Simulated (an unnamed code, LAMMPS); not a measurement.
# How settings change the result for ionic liquid BMIM+ acetate with water at 450 K (131 atoms), part 2 of 3

One fixed geometry of ionic liquid BMIM+ acetate with water at 450 K (131 atoms) is solved on a ladder of settings. A setting counts as converged where the r.m.s. difference of forces stays under 1 % of the r.m.s. force.

unnamed code; Kohn-Sham DFT, PBE+D4, PAW (set soft_2), plane waves.

The cell: 40 C, 8 N, 74 H and 9 O. The network of contacts between molecules at the start is that of the classical potential that made the cell. The density was typed from a rule of thumb and may lie off the real one at this temperature. Only the Γ point is sampled in the main run, in a cell whose shortest periodic width is 11 Å.

So far. Step 5 (Charge -1 (spin polarised)): Forces differ from the reference by 186 meV/Å r.m.s., 16 % of their size. It took 44 s and 31 cycles; the reference's time can't be set against it, since the two runs asked for unlike analyses. The charged cell sits on a uniform background, and 3 levels, counted over both spins, are partly filled, with a moment of 0.99 μB; smearing, self-interaction or a start without moments can each leave the charge so.

### 7. Functional HSE06+D4

HSE06 mixes in a quarter of exact exchange at short range, which counters self-interaction, at a higher cost. Besides, the parameters of the dispersion term change with the functional.

This step: Kohn-Sham DFT, HSE06+D4, PAW (set soft_2), plane waves (unnamed code).

Contents of input.yaml:

```yaml
crystal:
  lattice:
    - [10.88953, 0.0, 0.0]
    - [0.0, 10.88953, 0.0]
    - [0.0, 0.0, 10.88953]
  atoms:
    [... the 131 atom lines of step 3 ...]
kpoints:
  mp_grid: { grid: [1, 1, 1] }
hamiltonian:
  xc: hse06
  dispersion: d4
scf:
  occupations: { method: gaussian, width: 0.025 }
output:
  forces: true
  stress: true
  populations: true
  dos:
    method: { smearing: { sigma: 0.1 } }
    de: 0.1
    projected: { site_lists: { C: [C], H: [H], "N": ["N"], O: [O] } }
  eigenvalues: true
```

The run is started by

```sh
dft run input.yaml --threads 4 --pin off --max-ram 8192MiB --backend cpu --events-out ev --progress --plain --runs-dir out
```

Wall time 2.8 min (4 threads of Arm Neoverse V2, shared host); peak memory 3.1 GiB.

The program notes that the exchange threshold is loose for the stress and the SCF threshold is loose for the stress.

Forces differ from the reference by 234 meV/Å r.m.s., 20 % of their size; the pressure by -2.6 GPa and the gap by +1.7 eV. It took 2.8 min and 20 cycles; the reference's time can't be set against it, since the two runs asked for unlike analyses.

Read from the output:

- free energy: -19398.6027 eV
- free energy per atom: -148.0809 eV/atom
- SCF cycles: 20
- pressure: 0.8697 GPa
- r.m.s. force component: 1.171 eV/Å
- longest force: 6.284 eV/Å
- Fermi energy: 1.531 eV
- gap (highest filled to lowest empty level): 3.674 eV
- spilling of the projection: 0.01392

Length of the force by element and coordination:

| element | coordination | atoms | mean length of the force (eV/Å) | spread | least | most |
| --- | --- | --- | --- | --- | --- | --- |
| C | all | 40 | 2.43 | 1.14 | 0.413 | 5.57 |
| C | 3 | 16 | 2.84 | 1.21 | 1.06 | 5.57 |
| C | 4 | 24 | 2.16 | 1.01 | 0.413 | 3.52 |
| H | all | 74 | 1.20 | 0.725 | 0.152 | 3.73 |
| N | all | 8 | 2.53 | 0.642 | 1.13 | 3.24 |
| O | all | 9 | 1.68 | 1.66 | 0.642 | 6.28 |
| O | 1 | 8 | 1.81 | 1.72 | 0.782 | 6.28 |
| O | 2 | 1 | 0.642 | 0 | 0.642 | 0.642 |

Löwdin charges by element and coordination (they lack the spilled electrons, 0.035 e an atom on average):

| element | coordination | atoms | mean charge (e) | spread | least | most |
| --- | --- | --- | --- | --- | --- | --- |
| C | all | 40 | -0.136 | 0.307 | -0.541 | 0.616 |
| C | 3 | 16 | 0.154 | 0.271 | -0.0651 | 0.616 |
| C | 4 | 24 | -0.330 | 0.122 | -0.541 | -0.152 |
| H | all | 74 | 0.206 | 0.0433 | 0.138 | 0.392 |
| N | all | 8 | 0.047 | 0.0148 | 0.033 | 0.0801 |
| O | all | 9 | -0.621 | 0.0675 | -0.799 | -0.562 |
| O | 1 | 8 | -0.599 | 0.0258 | -0.652 | -0.562 |
| O | 2 | 1 | -0.799 | 0 | -0.799 | -0.799 |

States in the cell by windows of 1 eV, zero at the Fermi level; the larger projections on atomic orbitals stand beside the total:

| from (eV) | to (eV) | total | C p | H s | O p | N p | C s |
| --- | --- | --- | --- | --- | --- | --- | --- |
| -14 | -13 | 8.5 | 3.3 | 1.8 | 0.0 | 0.6 | 2.2 |
| -13 | -12 | 12.7 | 4.9 | 3.7 | 0.0 | 0.8 | 2.9 |
| -12 | -11 | 5.1 | 2.3 | 1.0 | 0.0 | 1.1 | 0.5 |
| -11 | -10 | 15.6 | 7.5 | 2.5 | 0.8 | 3.7 | 0.6 |
| -10 | -9 | 36.8 | 18.3 | 7.6 | 2.2 | 5.3 | 1.6 |
| -9 | -8 | 28.5 | 16.1 | 6.1 | 3.0 | 1.9 | 0.3 |
| -8 | -7 | 35.8 | 18.6 | 7.2 | 6.7 | 1.1 | 0.2 |
| -7 | -6 | 21.6 | 11.6 | 6.2 | 2.4 | 0.8 | 0.1 |
| -6 | -5 | 30.3 | 15.2 | 8.7 | 3.6 | 2.3 | 0.2 |
| -5 | -4 | 11.2 | 5.4 | 1.7 | 1.6 | 2.2 | 0.0 |
| -4 | -3 | 10.2 | 5.6 | 0.1 | 4.1 | 0.3 | 0.0 |
| -3 | -2 | 19.6 | 1.7 | 0.3 | 17.0 | 0.0 | 0.3 |
| -2 | -1 | 2.3 | 0.2 | 0.0 | 2.0 | 0.0 | 0.0 |
| -1 | 1 | 0.0 | 0.0 | 0.0 | 0.0 | 0.0 | 0.0 |
| 1 | 2 | 2.2 | 1.2 | 0.1 | 0.0 | 0.7 | 0.0 |
| 2 | 3 | 8.5 | 4.7 | 0.7 | 0.0 | 2.0 | 0.2 |
| 3 | 4 | 14.0 | 5.0 | 3.4 | 0.1 | 0.7 | 1.3 |
| 4 | 5 | 22.5 | 4.5 | 7.0 | 0.8 | 0.4 | 2.2 |

Between -26 and -14 eV lie 82 more states.

The levels nearest the highest filled one (over half full), pooled over k-points and spins:

| level less the highest filled one (eV) | occupation |
| --- | --- |
| -0.494 | 2 |
| -0.383 | 2 |
| -0.349 | 2 |
| -0.258 | 2 |
| -0.212 | 2 |
| 0 | 2 |
| 3.67 | 0 |
| 3.95 | 0 |
| 4.14 | 0 |
| 4.49 | 0 |
| 4.63 | 0 |
| 4.90 | 0 |

### 8. Cutoff 300 eV

The basis is cut, and this run measures the price in accuracy. It goes from 420 to 300 eV.

This step: Kohn-Sham DFT, PBE+D4, PAW (set soft_2), plane waves (unnamed code).

input.yaml, as its differences from that of step 7:

```diff
@@ -10,3 +10,3 @@
 hamiltonian:
-  xc: hse06
+  xc: pbe
   dispersion: d4
@@ -23 +23,3 @@
   eigenvalues: true
+basis:
+  ecutwfc: "300 eV"
```

Wall time 11 s (4 threads); peak memory 0.97 GiB; 42 s of CPU time.

The program notes that the cutoff lies under the one recommended for these potentials.

Forces differ from the reference by 82 meV/Å r.m.s., 6.9 % of their size, far over a tolerance of 1 %; the energy by +107 meV/atom, the pressure by +0.87 GPa and the gap by +0.015 eV. The setting is coarser than the default on purpose.

### 9. Support functions high

The cell is solved in localised support functions.

This step: Kohn-Sham DFT, PBE+D4, PAW (set soft_2), localised support functions (high) (unnamed code).

input.yaml, the sections that differ from step 8:

```yaml
scf:
  occupations: { method: gaussian, width: 0.025 }
  eigensolver: { kind: { support_functions: { accuracy: high } } }
  max_iter: 150
output:
  forces: true
  stress: true
  populations: true
  dos:
    method: { smearing: { sigma: 0.15 } }
    de: 0.1
    projected: { site_lists: { C: [C], H: [H], "N": ["N"], O: [O] } }
  eigenvalues: true
# crystal, kpoints, hamiltonian: as in step 8
# basis: removed
```

It took 7.5 s on 4 threads; peak memory 0.58 GiB.

The run ended with an error.

The program's message: “Error: memory limit exceeded: the `scf loop` phase needs 8.74 GiB against the run's memory maximum of 8.00 GiB; largest carriers: support functions 5.99 GiB, kept support functions 0.95 GiB, density m …”

The refusal is over memory: the job needs 8.74 GiB where 8.00 GiB were allowed.

### 10. Support functions high

After the refusal for memory the run is tried again with basis.xc_grid typed, in the hope of saving memory. Against the reference, the basis becomes support functions and the exchange-correlation grid changes.

input.yaml, as its differences from that of step 9:

```diff
@@ -25 +25,3 @@
   eigenvalues: true
+basis:
+  xc_grid: 1
```

Run time: 7.6 s. Hardware: 4 threads; peak memory 0.59 GiB.

The run ended with an error.

The program's message: “Error: memory limit exceeded: the `scf loop` phase needs 8.70 GiB against the run's memory maximum of 8.00 GiB; largest carriers: support functions 5.99 GiB, kept support functions 0.95 GiB, density m …”

The refusal is over memory: the job needs 8.70 GiB where 8.00 GiB were allowed.

### 11. Cutoff 250 eV

A lower cutoff means fewer plane waves; the question is what that does to the forces. It goes from 420 to 250 eV.

This step: Kohn-Sham DFT, PBE+D4, PAW (set soft_2), plane waves (unnamed code).

input.yaml, the sections that differ from step 10:

```yaml
scf:
  occupations: { method: gaussian, width: 0.025 }
output:
  forces: true
  stress: true
  populations: intrinsic
  dos:
    method: { smearing: { sigma: 0.1 } }
    de: 0.1
    projected: { site_lists: { C: [C], H: [H], "N": ["N"], O: [O] } }
  eigenvalues: true
basis:
  ecutwfc: "250 eV"
# crystal, kpoints, hamiltonian: as in step 10
```

Elapsed: 9.7 s, on 4 threads; peak memory 0.83 GiB; 37 s of CPU time.

Forces differ from the reference by 201 meV/Å r.m.s., 17 % of their size, far over a tolerance of 1 %; the energy by +403 meV/atom, the pressure by +2.1 GPa and the gap by +0.067 eV. The setting is coarser than the default on purpose.

### 12. Accuracy high

The program's preset is set to high. The cutoff stays at 420 eV, so this doesn't test the plane-wave basis.

input.yaml, the sections that differ from step 11:

```yaml
output:
  forces: true
  stress: true
  populations: true
  dos:
    method: { smearing: { sigma: 0.15 } }
    de: 0.1
    projected: { site_lists: { C: [C], H: [H], "N": ["N"], O: [O] } }
  eigenvalues: true
accuracy: high
# crystal, kpoints, hamiltonian, scf: as in step 11
# basis: removed
```

The job ended after 17 s (4 threads; peak memory 1.6 GiB; 65 s of CPU time).

Forces differ from the reference by 0.008 meV/Å r.m.s., 7.0e-4 % of their size, well within a tolerance of 1 %.

Runs without a result: support functions high (refused); support functions high (refused).

### 13. The ladder side by side

Each row is set against the plane-wave reference (Kohn-Sham DFT, PBE+D4, PAW (set soft_2), plane waves; r.m.s. force component 1.19 eV/Å). Energies are set beside the reference only for runs with its functional, potentials and electron count. The program adds a Pulay correction for the finite basis to its stress, so pressure follows the cutoff otherwise than in a code without one. Times are for 4 threads of Arm Neoverse V2, shared host. The reference's time includes ELF and grids, which some other runs skip.

| run | Δ force, r.m.s. (meV/Å) | share of r.m.s. force (%) | Δ energy (meV/atom) | Δ pressure (GPa) | Δ gap (eV) | cycles | time | host memory (GiB) |
| --- | --- | --- | --- | --- | --- | --- | --- | --- |
| reference | - | - | - | - | - | 11 | 16 s | 1.4 |
| k-mesh 2×2×2 | 3.07 | 0.259 | 0.164 | -4.0e-4 | -0.0375 | 11 | 1.9 min | 7.0 |
| charge -1 (spin polarised) | 186 | 15.6 | - | - | - | 31 | 44 s | 2.3 |
| functional BLYP+D4 | 123 | 10.3 | - | 0.0355 | 0.0313 | 12 | 17 s | 1.4 |
| functional HSE06+D4 | 234 | 19.7 | - | -2.55 | 1.72 | 20 | 2.8 min | 3.1 |
| cutoff 300 eV | 81.9 | 6.90 | 107 | 0.866 | 0.0147 | 11 | 11 s | 0.97 |
| cutoff 250 eV | 201 | 17.0 | 403 | 2.06 | 0.0669 | 11 | 9.7 s | 0.83 |
| accuracy high | 0.008 | 7.0e-4 | 0 | 0 | 0 | 13 | 17 s | 1.6 |

### 14. The reference in detail

With the settings judged, the reference run is read for its physics.

Neighbours are counted within 1.34 Å (H-C), 1.21 Å (H-O), 1.85 Å (C-C), 1.68 Å (C-O), 1.79 Å (C-N).

Length of the force by element and coordination:

| element | coordination | atoms | mean length of the force (eV/Å) | spread | least | most |
| --- | --- | --- | --- | --- | --- | --- |
| C | all | 40 | 2.41 | 1.17 | 0.405 | 5.78 |
| C | 3 | 16 | 2.87 | 1.25 | 1.19 | 5.78 |
| C | 4 | 24 | 2.10 | 0.995 | 0.405 | 3.53 |
| H | all | 74 | 1.15 | 0.782 | 0.256 | 3.95 |
| N | all | 8 | 2.43 | 0.697 | 0.958 | 3.47 |
| O | all | 9 | 2.11 | 1.94 | 0.418 | 7.27 |
| O | 1 | 8 | 2.26 | 2.00 | 0.418 | 7.27 |
| O | 2 | 1 | 0.867 | 0 | 0.867 | 0.867 |

Löwdin charges by element and coordination (they lack the spilled electrons, 0.034 e an atom on average):

| element | coordination | atoms | mean charge (e) | spread | least | most |
| --- | --- | --- | --- | --- | --- | --- |
| C | all | 40 | -0.149 | 0.298 | -0.551 | 0.573 |
| C | 3 | 16 | 0.134 | 0.256 | -0.0698 | 0.573 |
| C | 4 | 24 | -0.338 | 0.123 | -0.551 | -0.162 |
| H | all | 74 | 0.205 | 0.0409 | 0.140 | 0.382 |
| N | all | 8 | 0.0664 | 0.0146 | 0.0521 | 0.0991 |
| O | all | 9 | -0.587 | 0.0719 | -0.780 | -0.530 |
| O | 1 | 8 | -0.563 | 0.0243 | -0.614 | -0.530 |
| O | 2 | 1 | -0.780 | 0 | -0.780 | -0.780 |

States in the cell by windows of 1 eV, zero at the Fermi level; the larger projections on atomic orbitals stand beside the total:

| from (eV) | to (eV) | total | C p | H s | O p | N p | C s |
| --- | --- | --- | --- | --- | --- | --- | --- |
| -14 | -13 | 14.9 | 3.4 | 3.2 | 0.1 | 2.2 | 5.4 |
| -13 | -12 | 11.7 | 4.1 | 2.3 | 0.0 | 2.0 | 2.8 |
| -12 | -11 | 10.6 | 3.9 | 3.0 | 0.0 | 0.5 | 2.8 |
| -11 | -10 | 8.5 | 3.5 | 2.2 | 0.0 | 1.0 | 1.4 |
| -10 | -9 | 14.8 | 7.4 | 2.2 | 0.2 | 4.2 | 0.4 |
| -9 | -8 | 39.8 | 19.8 | 8.4 | 2.5 | 5.4 | 1.8 |
| -8 | -7 | 29.5 | 17.5 | 6.7 | 2.2 | 2.0 | 0.4 |
| -7 | -6 | 36.6 | 19.0 | 7.6 | 6.7 | 1.0 | 0.2 |
| -6 | -5 | 25.8 | 13.3 | 6.9 | 3.3 | 1.4 | 0.2 |
| -5 | -4 | 30.7 | 15.2 | 8.2 | 3.4 | 3.4 | 0.1 |
| -4 | -3 | 10.1 | 7.3 | 0.3 | 1.8 | 0.4 | 0.0 |
| -3 | -2 | 7.5 | 0.2 | 0.0 | 7.1 | 0.0 | 0.0 |
| -2 | -1 | 17.0 | 1.6 | 0.3 | 14.6 | 0.0 | 0.3 |
| -1 | 0 | 1.4 | 0.1 | 0.0 | 1.3 | 0.0 | 0.0 |
| 0 | 1 | 1.0 | 0.6 | 0.1 | 0.0 | 0.4 | 0.0 |
| 1 | 2 | 8.9 | 5.1 | 0.6 | 0.0 | 2.5 | 0.2 |
| 2 | 3 | 10.4 | 4.9 | 2.0 | 0.1 | 0.7 | 0.8 |
| 3 | 4 | 22.8 | 4.8 | 7.3 | 1.0 | 0.4 | 2.5 |
| 4 | 5 | 32.3 | 7.6 | 8.5 | 1.7 | 0.5 | 2.5 |

Between -25 and -14 eV lie 69 more states.

The levels nearest the highest filled one (over half full), pooled over k-points and spins:

| level less the highest filled one (eV) | occupation |
| --- | --- |
| -0.549 | 2 |
| -0.445 | 2 |
| -0.428 | 2 |
| -0.32 | 2 |
| -0.233 | 2 |
| 0 | 2 |
| 1.95 | 0 |
| 2.20 | 0 |
| 2.38 | 0 |
| 2.73 | 0 |
| 2.81 | 0 |
| 3.11 | 0 |

ELF in the ab plane at fractional z = 0.210, with atoms of N and H and C and O within 0.2 Å of it. It is the smooth field of the valence electrons, not physical close to the nuclei.

Ten even steps from '_' (0.01 × 1e-1) to '@' (9.97 × 1e-1), each cell a mean:
```
..____==**++====++**++::______________--**%%**--**%%##==++==::
____..##@@@@**==--::..______--**++..__--##%%%%++++++++++++--..
______==##%%**--::________--%%@@@@**____==**==....==**####++::
..______......____________::##@@@@%%::__________--####==**%%**
..__::--::__________________--++**==__________..++%%%%##%%%%**
__..++%%**..____________________..______________..==**##**++::
____::++--__________________________________....____......____
==..________________________________________....________..==++
@@##..______..::::::::::::____________________________..**@@@@
@@@@--____::++####****++==::..__________::--::..______..++@@@@
@@%%::____==##%%****##**--::::::..____::**##**==++++::__::##@@
++--____..==**####**##==..::----..____..++**++**@@@@%%--__..==
__________::==**####++..__::----..______..::--##@@@@@@##..____
____________..--====::____..::..____________..==##%%%%**..____
____________________________________________............______
__________________________________________--**++--____________
______::==--..__..::..____________________++@@@@##--__________
____..==**++::....::..____..______________--##%%**::__________
______::==::..________..==**==______________....______________
____________________..--##%%##::______________....____________
____________..--====----++##**::__________..==####++..________
..________..==##******++++++==..________..--**%%%%**..____::::
::________..++**--==##**++==--..______..::==**####**::..::--==
--______....--****####++--::__________..==++==..==##++--======
```
Columns run along a (10.9 Å), rows up along b (10.9 Å). Atoms in or near the plane, at fractional coordinates: N at (0.28, 0.05), H at (0.81, 0.48), H at (0.99, 0.60), C at (0.75, 0.00), O at (0.88, 0.84).

Electrostatic potential energy in the ab plane at fractional z = 0.210, with atoms of N and H and C and O within 0.2 Å of it. With pseudopotentials it is smooth inside the atoms' cores, unlike the true potential.

Ten even steps from '0' (-33 eV) to '9' (7 eV), each cell a mean:
```
9998887778899999999986101421589
9998678889999999999987767610389
9998788999999988899999999710289
9999889999999988899999999600069
9998899999999999999999999831389
9988899999999999999999999998999
9998999999999999999999999999999
8999999999999999999999999999998
5899999999999999999999999999885
2799999965678999999999999998871
7899999500168999999998888888887
9999999610489999999998876578888
9999999988999999999999874168999
9999999999999999999999887789999
9999999999999999999999999999999
9999999999999999999999889999999
9999999999999999999999889999999
9999999999999999999999889999999
9999999999988889999999999999999
9999999998888889999999999999999
9999998877778899999999999999999
9999988411577899999999888999999
9999986100378999999998534799999
9999987412689999999986000478899
```
Columns run along a (10.9 Å; values clipped at the 3rd and 97th percentile), rows up along b (10.9 Å). Atoms in or near the plane, at fractional coordinates: N at (0.28, 0.05), H at (0.81, 0.48), H at (0.99, 0.60), C at (0.75, 0.00), O at (0.88, 0.84).

Mean Löwdin charges: C -0.15, H +0.20, N +0.07, O -0.59 e (they miss 1.4 % of the electrons, so they add up to more than the cell's charge). The largest share in the top eV of filled states is O p (87 % of the projected weight), and in the lowest eV of empty states C p (60 % of the projected weight).

(Part 2 of 3 ends here.)

[Logs are printed without paths, hosts, clocks, repeated set-up lines and the standing remarks that a program may print on its own settings, such as how far it seeks lower states.]

[Hosts, paths, dates, database ids (printed as entryN), source tags and the programs' standing remarks are cut or masked in the printed files.]
